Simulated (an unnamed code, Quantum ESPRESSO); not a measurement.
**BN (001), zinc blende: biaxial strain and the free axis**

A thin film takes the in-plane lattice of its substrate and is free along the normal. How do the free axis and the stress follow the misfit? The strained cell has c along the film normal; unstrained it is a = 2.5504 Å, b = 2.5504 Å, c = 3.6068 Å, α = 90.00°, β = 90.00°, γ = 90.00°, with 4 atoms.

Calculated with Quantum ESPRESSO 7.5, PBEsol, GBRV 1.5 ultrasoft potentials, cutoff 680 eV, Fermi–Dirac smearing 0.02 eV, k-mesh 11×11×8, no spin polarisation, no spin-orbit coupling.

Relaxed positions at 0 %:

```
atom       x       y       z
   N  0.5000  0.0000  0.7500
   N  0.0000  0.5000  0.2500
   B  0.0000  0.0000  0.0000
   B  0.5000  0.5000  0.5000
```

| ε∥ (%) | a (Å) | c (Å) | ε⊥ (%) | σ (GPa, tension positive) |
| --- | --- | --- | --- | --- |
| −3 | 2.4739 | 3.6558 | 1.359 | −29.83 |
| −2 | 2.4994 | 3.6396 | 0.909 | −19.16 |
| −1 | 2.5249 | 3.6232 | 0.455 | −9.22 |
| 0 | 2.5504 | 3.6068 | 0.000 | 0.02 |
| 2 | 2.6014 | 3.5732 | −0.931 | 16.60 |
| 3 | 2.6269 | 3.5562 | −1.403 | 24.02 |

**Question.** Fit both responses and give the free strain and the stress at +1 %, a row left out above.

Least squares with y = y0 + y1 ε + y2 ε² (ε in %) gives ε⊥ = −0.002 + (−0.4602) ε + (−0.0023) ε² and σ = 0.04 + (8.963) ε + (−0.327) ε² GPa. The linear terms put the ratio of free to applied strain at −0.460 and the biaxial modulus at 896 GPa.

At +1 % the free strain comes out as −0.464 %. The run itself gives −0.464 %, so the estimate misses by 0.000 %, a rounding's worth.

The stress comes out as 8.67 GPa. The run itself gives 8.61 GPa, so the estimate misses by 0.06 GPa; the fitted rows themselves lie up to 0.06 GPa off the law.

For a cubic crystal strained in (001), ε⊥/ε∥ = −R with R = 2C12/C11, the modulus is C11 + C12 − 2C12²/C11 = C11(1 + R/2 − R²/2), so C11 = 797 GPa and C12 = 183 GPa.

The negative ε² term means that the crystal stiffens in compression and softens in tension.

The same fit over all rows at other levels or in other programs gives the strain ratio = −0.466 with LDA (Quantum ESPRESSO, GBRV) and −0.458 with PBEsol (unnamed code).

Wall times in the study that this comes from, which may hold more runs than are used here (BN), on shared hosts:

| program | run | level | atoms | k-mesh | cutoff | hardware | runs | wall time |
| --- | --- | --- | --- | --- | --- | --- | --- | --- |
| unnamed code | cell relaxation | PBEsol | 2 | 13×13×13 | 600 eV | 8 threads of Arm Neoverse V1 | 1 | 1.7 s |
| unnamed code | cell relaxation and bands | PBEsol | 4 | 11×11×8 | 600 eV | 8 threads of Arm Neoverse V1 | 7 | 2.9 to 4.7 s each |

[Logs are printed without paths, hosts, clocks, repeated set-up lines and the standing remarks that a program may print on its own settings, such as how far it seeks lower states.]
